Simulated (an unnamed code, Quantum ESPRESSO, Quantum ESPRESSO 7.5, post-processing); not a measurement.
# honeycomb GaAs, 1 layer in an electric field

Aim: how honeycomb GaAs, 1 layer screens a field along its normal, and what the field does to its bands.

Method: plane-wave DFT, LDA, GBRV ultrasoft pseudopotentials (geometry and cross-check by the unnamed code with PAW datasets; geometry under PBE), in Quantum ESPRESSO 7.5.

Most raw output is cut from this account.

**1. The starting structure**

The cell holds 2 atoms: 1 As and 1 Ga. Cell: a = 4.050 Å, b = 4.050 Å, c = 17.580 Å, α = 90.0°, β = 90.0°, γ = 120.0°. It derives from GaAs. Vacuum lies along c.

This sheet is a model structure: its symmetry is held, and its stability is not tested here.

**2. Relaxation with the unnamed code**

The geometry comes first, from a plane-wave PAW code, so that the later runs on this slab share one structure.

input.yaml reads:

```yaml
crystal:
  lattice:
    - [4.05, 0.0, 0.0]
    - [-2.025, 3.5074028853, 0.0]
    - [0.0, 0.0, 17.58]
  atoms:
    - { symbol: As, position: [0.6666666667, 0.3333333333, 0.4835039818] }
    - { symbol: Ga, position: [0.3333333333, 0.6666666667, 0.5164960182] }
kpoints:
  mp_grid: { grid: [12, 12, 1] }
hamiltonian:
  xc: pbe
scf:
  occupations: { method: fermi_dirac, width: 0.05 }
  convergence: { dr2_threshold: 1.0e-08 }
efield:
  axis: 3
  dipole_correction: true
  ramp_position: 0.97
  ramp_width: 0.04
relax:
  f_tol: 0.01
  cell: { fix: [c, alpha, beta] }
output:
  write_potential: true
  write_density: true
  volumetric_format: npy
```

Launch:

```console
dft run input.yaml --threads 4 --pin off --max-ram 8192MiB --backend cpu --events-out ev --progress --plain --runs-dir out
```

Run time: 5.2 s. Hardware: 4 threads of Arm Neoverse V2, shared host; peak memory 0.54 GiB; 19 s of CPU time.

Little changed from the start: no atom moved by 0.005 Å and no cell edge by 0.1 %.

This step gave:

```
free energy                                                      : -8639.0529 eV
Fermi energy                                                     : -2.288 eV
gap by band count                                                : 1.102 eV
symmetry operations                                              : 6
dipole along the normal                                          : 0.05953 e·Å
vacuum level at the upper face over a Fermi level inside the gap : 4.226 eV
vacuum level at the lower face over a Fermi level inside the gap : 4.986 eV
```

**3. Ground state: no field**

The zero-field run is the reference. tefield and dipfield are on already, so that all runs share k-points and boundary.

Level of this step: plane-wave DFT, LDA, GBRV ultrasoft pseudopotentials (Quantum ESPRESSO 7.5).

f0.in reads:

```
&control
  prefix = 'f0'
  outdir = './out'
  pseudo_dir = './pseudo'
  calculation = 'scf'
  tprnfor = .true.
  tefield = .true.
  dipfield = .true.
/
&system
  ibrav = 0
  nat = 2
  ntyp = 2
  ecutwfc = 40
  ecutrho = 200
  occupations = 'smearing'
  smearing = 'fd'
  degauss = 0.004
  edir = 3
  emaxpos = 0.97
  eopreg = 0.04
  eamp = 0.0
/
&electrons
  conv_thr = 1e-09
  mixing_beta = 0.4
  electron_maxstep = 120
  mixing_mode = 'plain'
/
ATOMIC_SPECIES
  As  74.9216  as_lda_v1.uspp.F.UPF
  Ga  69.7230  ga_lda_v1.4.uspp.F.UPF
CELL_PARAMETERS angstrom
  4.04654151092871 0.00000000000000 -0.00000000000000
  -2.02327075546435 3.50440774593253 0.00000000000000
  -0.00000000000000 0.00000000000000 17.58000000000000
ATOMIC_POSITIONS crystal
  As  0.666666666667 0.333333333333 0.483513096955
  Ga  0.333333333333 0.666666666667 0.516486903045
K_POINTS automatic
  12 12 1 0 0 0
```

Launch:

```console
OMP_NUM_THREADS=1 mpirun -n 4 pw.x -nk 4 -in f0.in > f0.out
```

Numbers from this step:

- free energy: -6187.0837 eV
- Fermi energy: -2.797 eV
- dipole along the normal: 0.05505 e·Å
- valence top, on the run's zero: -3.283 eV
- conduction bottom, on the run's zero: -2.372 eV
- gap by band count: 0.9117 eV

The run needed 13 iterations to bring the estimated error under 1e-09 Ry; the largest force on any atom, held or free, is 0.20 eV/Å.

**4. Potential by pp.x**

The vacuum level is read from the electrostatic potential (plot_num = 11), averaged over planes.

f0.pot.in reads:

```
&inputpp
  prefix = 'f0'
  outdir = './out'
  filplot = 'f0.pot.dat'
  plot_num = 11
/
```

Launch:

```console
OMP_NUM_THREADS=1 mpirun -n 4 pp.x -in f0.pot.in > f0.pot.out
```

Read from the output:

```
slope of the potential above                                          : 3.42e-5 eV/Å
upper vacuum line continued to the top atoms, over the valence top    : 5.083 eV
slope of the potential below                                          : -5.95e-5 eV/Å
lower vacuum line continued to the bottom atoms, over the valence top : 5.786 eV
vacuum level at the upper face over the valence top of the mesh       : 5.084 eV
vacuum level at the lower face over the valence top of the mesh       : 5.786 eV
```

The vacuum is flat to 0.1 meV/Å, so its level is well defined. Inside the slab the curve depends on the local part of the pseudopotentials; only the vacuum level has a meaning of its own.

**5. Band structure: no field**

The density is frozen and the levels are solved along a path.

f0.bands.in is the input of step 3 with these lines changed:

```diff
@@ -1,7 +1,6 @@
 &control
-  prefix = 'f0'
+  prefix = 'f0.bands'
   outdir = './out'
   pseudo_dir = './pseudo'
-  calculation = 'scf'
-  tprnfor = .true.
+  calculation = 'bands'
   tefield = .true.
@@ -22,8 +21,9 @@
   eamp = 0.0
+  nbnd = 18
 /
 &electrons
-  conv_thr = 1e-09
+  conv_thr = 1e-07
   mixing_beta = 0.4
   electron_maxstep = 120
-  mixing_mode = 'plain'
+  mixing_mode = 'local-TF'
 /
@@ -39,3 +39,7 @@
   Ga  0.333333333333 0.666666666667 0.516486903045
-K_POINTS automatic
-  12 12 1 0 0 0
+K_POINTS crystal_b
+4
+  0.0000000000 0.0000000000 0.0000000000 14
+  0.5000000000 0.0000000000 0.0000000000 14
+  0.3333333333 0.3333333333 0.0000000000 14
+  0.0000000000 0.0000000000 0.0000000000 1
```

Launch:

```console
cp -r out/f0.save out/f0.bands.save
cp out/f0.xml out/f0.bands.xml
OMP_NUM_THREADS=1 mpirun -n 4 pw.x -nk 4 -in f0.bands.in > f0.bands.out
```

This step gave:

- gap by band count: 0.9116 eV

Band numbers count within the set of bands kept for display. The electronic bands at the labelled points (eV, zero at the highest filled level of the SCF mesh; v1 is the highest filled band, c1 the lowest empty one):

```tsv
point	v3	v2	v1	c1	c2	c3	c4
Γ	-2.53	-0.16	-0.16	0.91	3.43	4.94	4.94
halfway	-3.99	-1.43	-0.98	2.40	3.46	5.28	5.93
M	-5.98	-1.55	-0.52	1.66	2.56	6.37	7.20
halfway	-5.96	-2.54	-0.26	1.83	3.99	6.02	7.02
K	-6.01	-3.18	0.00	1.75	5.36	6.34	7.10
halfway	-4.36	-1.61	-1.24	2.89	4.14	4.70	5.84
Γ	-2.53	-0.16	-0.16	0.91	3.43	4.94	4.94
```

Along this path the valence top lies at K and the conduction bottom at Γ.

**6. Self-consistent run: field 0.1 V/Å**

eamp is the field in Hartree atomic units (1 a.u. = 51.42 V/Å). With dipfield on, it is the field in the vacuum beside an isolated sheet. The run starts from the density of the one before.

f1.in is the input of step 3 with these lines changed:

```diff
@@ -1,3 +1,3 @@
 &control
-  prefix = 'f0'
+  prefix = 'f1'
   outdir = './out'
@@ -21,3 +21,3 @@
   eopreg = 0.04
-  eamp = 0.0
+  eamp = 0.00194469
 /
@@ -28,2 +28,3 @@
   mixing_mode = 'plain'
+  startingpot = 'file'
 /
```

Launch:

```console
cp -r out/f0.save out/f1.save
OMP_NUM_THREADS=1 mpirun -n 4 pw.x -nk 4 -in f1.in > f1.out
```

Numbers from this step:

| Item | Value |
| --- | --- |
| free energy | -6187.0904 eV |
| Fermi energy | -2.786 eV |
| dipole along the normal | 0.08024 e·Å |
| valence top, on the run's zero | -3.271 eV |
| conduction bottom, on the run's zero | -2.363 eV |
| gap by band count | 0.9078 eV |

The dipole goes from 0.0550 to 0.0802 e Å, 0.2519 e Å per V/Å.

**7. Potential by pp.x**

f1.pot.in reads:

```
&inputpp
  prefix = 'f1'
  outdir = './out'
  filplot = 'f1.pot.dat'
  plot_num = 11
/
```

Launch:

```console
OMP_NUM_THREADS=1 mpirun -n 4 pp.x -in f1.pot.in > f1.pot.out
```

This step gave:

* slope of the potential above: 0.1000 eV/Å
* upper vacuum line continued to the top atoms, over the valence top: 4.954 eV
* slope of the potential below: 0.09993 eV/Å
* lower vacuum line continued to the bottom atoms, over the valence top: 5.919 eV

The slope in the vacuum is 0.100 eV/Å for an applied 0.10 V/Å, as it should be.

**8. Self-consistent run: field 0.2 V/Å**

f2.in is the input of step 6 with these lines changed:

```diff
@@ -1,3 +1,3 @@
 &control
-  prefix = 'f1'
+  prefix = 'f2'
   outdir = './out'
@@ -21,3 +21,3 @@
   eopreg = 0.04
-  eamp = 0.00194469
+  eamp = 0.00388938
 /
```

Launch:

```console
cp -r out/f0.save out/f2.save
OMP_NUM_THREADS=1 mpirun -n 4 pw.x -nk 4 -in f2.in > f2.out
```

Numbers from this step:

- free energy: -6187.0997 eV
- Fermi energy: -2.777 eV
- dipole along the normal: 0.1053 e·Å
- valence top, on the run's zero: -3.260 eV
- conduction bottom, on the run's zero: -2.357 eV
- gap by band count: 0.9038 eV

The dipole goes from 0.0550 to 0.1053 e Å, 0.2513 e Å per V/Å.

**9. Potential by pp.x**

f2.pot.in reads:

```
&inputpp
  prefix = 'f2'
  outdir = './out'
  filplot = 'f2.pot.dat'
  plot_num = 11
/
```

Launch:

```console
OMP_NUM_THREADS=1 mpirun -n 4 pp.x -in f2.pot.in > f2.pot.out
```

Read from the output:

```
slope of the potential above                                          : 0.2000 eV/Å
upper vacuum line continued to the top atoms, over the valence top    : 4.827 eV
slope of the potential below                                          : 0.1999 eV/Å
lower vacuum line continued to the bottom atoms, over the valence top : 6.054 eV
```

The slope in the vacuum is 0.200 eV/Å for an applied 0.20 V/Å, as it should be.

**10. Bands along a path: field 0.2 V/Å**

f2.bands.in is the input of step 5 with these lines changed:

```diff
@@ -1,3 +1,3 @@
 &control
-  prefix = 'f0.bands'
+  prefix = 'f2.bands'
   outdir = './out'
@@ -20,3 +20,3 @@
   eopreg = 0.04
-  eamp = 0.0
+  eamp = 0.00388938
   nbnd = 18
```

Launch:

```console
cp -r out/f2.save out/f2.bands.save
cp out/f2.xml out/f2.bands.xml
OMP_NUM_THREADS=1 mpirun -n 4 pw.x -nk 4 -in f2.bands.in > f2.bands.out
```

Band numbers count within the set of bands kept for display. Electronic bands along the path, in eV, zero at the highest filled level of the SCF mesh; v1 is the highest filled band, c1 the lowest empty one:

```tsv
point	v3	v2	v1	c1	c2	c3	c4
Γ	-2.52	-0.15	-0.15	0.90	3.53	4.90	4.95
halfway	-3.99	-1.43	-0.97	2.41	3.52	5.21	5.85
M	-5.97	-1.55	-0.51	1.67	2.58	6.46	7.17
halfway	-5.96	-2.53	-0.25	1.86	4.00	6.05	7.08
K	-6.01	-3.17	0.00	1.77	5.39	6.33	7.15
halfway	-4.36	-1.60	-1.23	2.91	4.16	4.71	5.72
Γ	-2.52	-0.15	-0.15	0.90	3.53	4.90	4.95
```

Upper empty bands that drop with the field can be states of the vacuum, held by the sawtooth; they depend on the cell's width.

Along this path the valence top lies at K and the conduction bottom at Γ.

**11. Self-consistent run: field 0.3 V/Å**

f3.in is the input of step 8 with these lines changed:

```diff
@@ -1,3 +1,3 @@
 &control
-  prefix = 'f2'
+  prefix = 'f3'
   outdir = './out'
@@ -21,3 +21,3 @@
   eopreg = 0.04
-  eamp = 0.00388938
+  eamp = 0.00583407
 /
```

Launch:

```console
cp -r out/f0.save out/f3.save
OMP_NUM_THREADS=1 mpirun -n 4 pw.x -nk 4 -in f3.in > f3.out
```

Numbers from this step:

| Property | Result |
| --- | --- |
| free energy | -6187.1115 eV |
| Fermi energy | -2.770 eV |
| dipole along the normal | 0.1305 e·Å |
| valence top, on the run's zero | -3.251 eV |
| conduction bottom, on the run's zero | -2.351 eV |
| gap by band count | 0.8996 eV |

The dipole goes from 0.0550 to 0.1305 e Å, 0.2514 e Å per V/Å.

**12. Electrostatic potential**

f3.pot.in reads:

```
&inputpp
  prefix = 'f3'
  outdir = './out'
  filplot = 'f3.pot.dat'
  plot_num = 11
/
```

Launch:

```console
OMP_NUM_THREADS=1 mpirun -n 4 pp.x -in f3.pot.in > f3.pot.out
```

Numbers from this step:

| Quantity | Value |
| --- | --- |
| slope of the potential above | 0.3000 eV/Å |
| upper vacuum line continued to the top atoms, over the valence top | 4.701 eV |
| slope of the potential below | 0.2999 eV/Å |
| lower vacuum line continued to the bottom atoms, over the valence top | 6.191 eV |

The slope in the vacuum is 0.300 eV/Å for an applied 0.30 V/Å, as it should be.

Each curve counts from the valence top of its own run.

The runs together. The potential energy by z:

```tsv
z (Å)	potential at 0 V/Å (eV)	potential at 0.1 V/Å (eV)	potential at 0.2 V/Å (eV)	potential at 0.3 V/Å (eV)
0	5.61	5.25	4.90	4.54
1	5.79	5.17	4.55	3.94
2	5.79	5.27	4.76	4.24
3	5.79	5.37	4.95	4.54
4	5.79	5.47	5.15	4.84
5	5.78	5.57	5.35	5.14
6	5.75	5.63	5.51	5.40
7	5.15	5.12	5.08	5.05
8	3.75	3.75	3.75	3.75
9	-4.36	-4.35	-4.35	-4.34
10	2.51	2.52	2.54	2.55
11	4.90	4.97	5.04	5.12
12	5.07	5.24	5.40	5.57
13	5.08	5.35	5.61	5.88
14	5.08	5.45	5.81	6.18
15	5.08	5.55	6.01	6.48
16	5.08	5.65	6.21	6.78
17	5.09	5.74	6.40	7.06
```

**13. Band structure: field 0.3 V/Å**

f3.bands.in is the input of step 10 with these lines changed:

```diff
@@ -1,3 +1,3 @@
 &control
-  prefix = 'f2.bands'
+  prefix = 'f3.bands'
   outdir = './out'
@@ -20,3 +20,3 @@
   eopreg = 0.04
-  eamp = 0.00388938
+  eamp = 0.00583407
   nbnd = 18
```

Launch:

```console
cp -r out/f3.save out/f3.bands.save
cp out/f3.xml out/f3.bands.xml
OMP_NUM_THREADS=1 mpirun -n 4 pw.x -nk 4 -in f3.bands.in > f3.bands.out
```

Band numbers count within the set of bands kept for display. The electronic bands at the labelled points (eV, zero at the highest filled level of the SCF mesh; v1 is the highest filled band, c1 the lowest empty one):

```tsv
point	v3	v2	v1	c1	c2	c3	c4
Γ	-2.51	-0.15	-0.15	0.90	3.55	4.57	4.95
halfway	-3.98	-1.42	-0.97	2.41	3.54	5.05	5.63
M	-5.97	-1.55	-0.51	1.68	2.59	6.48	7.10
halfway	-5.95	-2.53	-0.25	1.87	4.00	6.06	7.06
K	-6.00	-3.17	0.00	1.79	5.40	6.33	7.17
halfway	-4.35	-1.60	-1.23	2.93	4.17	4.70	5.48
Γ	-2.51	-0.15	-0.15	0.90	3.55	4.57	4.95
```

Upper empty bands that drop with the field can be states of the vacuum, held by the sawtooth; they depend on the cell's width.

Along this path the valence top lies at K and the conduction bottom at Γ.

**14. Density by pp.x**

plot_num = 0 writes the valence density.

f0.rho.in reads:

```
&inputpp
  prefix = 'f0'
  outdir = './out'
  filplot = 'f0.rho.dat'
  plot_num = 0
/
```

Launch:

```console
OMP_NUM_THREADS=1 mpirun -n 4 pp.x -in f0.rho.in > f0.rho.out
```

Numbers from this step:

* electrons by integration: 24.00 e

Mean over planes. The valence density, planar mean by z:

```tsv
z (Å)	valence density, planar mean (e/Å³)
5.0	9.7e-5
5.5	4.0e-4
6.0	0.00168
6.5	0.00682
7.0	0.0265
7.5	0.0919
8.0	0.206
8.5	0.409
9.0	2.03
9.5	0.540
10.0	0.0928
10.5	0.0263
11.0	0.00726
11.5	0.00194
12.0	5.1e-4
12.5	1.3e-4
```

Valence density in the ca plane at fractional y = 0.333, with atoms of As within 0.2 Å of it. It is the smooth field of the valence electrons, not physical close to the nuclei.

Ten steps, logarithmic in the rise over the least value, from '0' (0.0 e/Å³) to '9' (1.2 e/Å³), each cell a mean:
```
00000000000000001245777653210000000000000000
00000000000000001357878764210000000000000000
00000000000000002468796764210000000000000000
00000000000000002468796764210000000000000000
00000000000000001357878764210000000000000000
00000000000000001246777654210000000000000000
00000000000000000134566653210000000000000000
00000000000000000123456553210000000000000000
00000000000000000123456553210000000000000000
00000000000000000124566653210000000000000000
```
Columns run along c (17.6 Å), rows up along a (4.0 Å). Atoms in or near the plane, at fractional coordinates: As at (0.48, 0.67).

The density integrates to 24.000 electrons, as the 24 of the input ask.

**15. Valence density**

f2.rho.in reads:

```
&inputpp
  prefix = 'f2'
  outdir = './out'
  filplot = 'f2.rho.dat'
  plot_num = 0
/
```

Launch:

```console
OMP_NUM_THREADS=1 mpirun -n 4 pp.x -in f2.rho.in > f2.rho.out
```

**16. Charge moved by a field of 0.2 V/Å**

Read from the output:

```
largest charge moved across a plane : 0.001085 e/Å²
dipole step                         : -0.6416 eV
```

Table of planar mean by z:

z (Å), planar mean (e/Å³) and a bar from the least value:
```
      2.5    0.00000 ###############
      3.0    0.00000 ###############
      3.5    0.00000 ###############
      4.0    0.00000 ###############
      4.5    0.00001 ###############
      5.0    0.00002 ################
      5.5    0.00005 ################
      6.0    0.00014 ##################
      6.5    0.00032 ######################
      7.0    0.00059 ###########################
      7.5    0.00072 ##############################
      8.0    0.00026 #####################
      8.5   -0.00001 ###############
      9.0    0.00013 ##################
      9.5   -0.00026 ##########
     10.0   -0.00073 
     10.5   -0.00061 ###
     11.0   -0.00034 ########
     11.5   -0.00015 ############
     12.0   -0.00006 ##############
     12.5   -0.00002 ###############
     13.0   -0.00001 ###############
     13.5    0.00000 ###############
     14.0    0.00000 ###############
     14.5    0.00000 ###############
     15.0    0.00000 ###############
```

[end of part 1 of 2]

[Logs are printed without paths, hosts, clocks, repeated set-up lines and the standing remarks that a program may print on its own settings, such as how far it seeks lower states.]

[Hosts, paths, dates, database ids (printed as entryN), source tags and the programs' standing remarks are cut or masked in the printed files.]

[Maps of the electrostatic potential energy from the unnamed code leave out the sawtooth potential of an applied field or a dipole correction, so their vacuum need not be flat; planar profiles and work functions include it.]
